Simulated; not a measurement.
## Dielectric response of CaF2 (111) films: cost of one run

Plane-wave DFT, PBEsol, built-in PAW. The cell holds 15 atoms.

Input file input.yaml:

```yaml
crystal:
  lattice:
    - [3.8608030283, -2.9e-09, 0.0]
    - [-1.9304015116, 3.3435535029, 0.0]
    - [0.0, 0.0, 32.185496114]
  atoms:
    - { symbol: F, position: [0.6666666667, 0.3333333333, 0.2830427227] }
    - { symbol: Ca, position: [0.3333333333, 0.6666666667, 0.3073278698] }
    - { symbol: F, position: [0.0, 0.0, 0.3313886751] }
[... 6 atom lines left out ...]
    - { symbol: F, position: [0.6666666667, 0.3333333333, 0.5726306226] }
    - { symbol: Ca, position: [0.3333333333, 0.6666666667, 0.5965840377] }
    - { symbol: F, position: [0.0, 0.0, 0.6207387765] }
    - { symbol: F, position: [0.3333333333, 0.6666666667, 0.668611326] }
    - { symbol: Ca, position: [0.0, 0.0, 0.6926721295] }
    - { symbol: F, position: [0.6666666667, 0.3333333333, 0.7169572771] }
kpoints:
  mp_grid: { grid: [12, 12, 1] }
hamiltonian:
  xc: pbesol
scf:
  occupations: { method: fixed }
  convergence: { dr2_threshold: 1.0e-10 }
efield:
  axis: 3
  dipole_correction: true
  ramp_position: 0.97
  ramp_width: 0.06
  amplitude: 0.05
relax:
  f_tol: 0.0006
  max_steps: 70
output:
  write_potential: true
  write_density: true
  volumetric_format: npy
```

Command:

```bash
> dft run input.yaml --threads 4 --pin off --max-ram 8192MiB --backend cpu --events-out ev --progress --plain --runs-dir out
```

The cutoff in use is 420 eV. For reference, a run of the same kind (6 atoms, 19 k-points, 30 bands and 5,787 plane waves; 45 SCF cycles) took 26 s and 0.6 GiB on the same hardware.

Q: Estimate wall time and peak memory on 4 threads of Arm Neoverse V1, shared host.

A cutoff of 420 eV is a sphere of radius 10.5 Å⁻¹, so a cell of 415 Å³ holds about V·G³/6π² = 8,120 plane waves. At two electrons a band, the 120 electrons need 60 bands, and 15 more are carried. Symmetry cuts the 12×12×1 mesh from 144 to 19 points. The run has 19 k-points, 75 bands and 8,195 plane waves. Taking the work of a cycle as k-points × spins × bands × plane waves, that is 3.5 times the reference, or 92 s at the reference's 45 cycles. The run needed 33 SCF cycles over 4 ionic steps, which makes it about 67 s. One copy of the wavefunctions takes 0.17 GiB at 16 bytes a coefficient, against 0.049 GiB in the reference; grids, projectors and work arrays come on top. Measured: about 62 s, with a peak of 1.1 GiB. The estimate holds within 25 %.

[Logs are printed without paths, hosts, clocks, repeated set-up lines and the standing remarks that a program may print on its own settings, such as how far it seeks lower states.]

[Hosts, paths, dates, database ids (printed as entryN), source tags and the programs' standing remarks are cut or masked in the printed files.]

[Maps of the electrostatic potential energy from the program leave out the sawtooth potential of an applied field or a dipole correction, so their vacuum need not be flat; planar profiles and work functions include it.]
